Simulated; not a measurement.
Entries from a set of simulations; values are calculated unless marked as measured.

```
! title: Ta wire along [110], 11 atoms a period: bands along the axis
! method: DFT PBE, plane waves, PAW; relaxation of a wire's period; PAW set soft_1 (and 1 further level or step)
! program: unnamed code
! settings of one run: cutoff 420 eV, 1×1×18 k-mesh, Fermi-Dirac occupations, smearing width 0.05 eV, PAW set soft 1
! cost: 2 runs, 2.2 min in all on 4 threads of Arm Neoverse V2, shared host (the runs of this entry)
! notes: Values taken over the cell’s volume include its vacuum. Spin-orbit coupling is left out. Spin-orbit coupling is left out, which matters for the bands of heavy atoms.
! cell length, PBE: 4.434 Å
! ballistic conductance by band crossings, a lower bound, PBE: 8 G₀
CELL_PARAMETERS angstrom
13.44000 0.00000 0.00000
0.00000 11.49500 0.00000
0.00000 0.00000 4.43421
ATOMIC_POSITIONS crystal
Ta 0.26553 0.50001 0.00000
Ta 0.37918 0.31587 0.00000
Ta 0.50000 0.50001 0.00000
Ta 0.62082 0.31587 0.00000
Ta 0.73447 0.50001 0.00000
Ta 0.37801 0.50001 0.50000
Ta 0.50000 0.29857 0.50000
Ta 0.50000 0.70145 0.50000
Ta 0.62199 0.50001 0.50000
Ta 0.37918 0.68415 0.00000
Ta 0.62082 0.68415 0.00000
```

[Logs are printed without paths, hosts, clocks, repeated set-up lines and the standing remarks that a program may print on its own settings, such as how far it seeks lower states.]

[Hosts, paths, dates, database ids (printed as entryN), source tags and the programs' standing remarks are cut or masked in the printed files.]
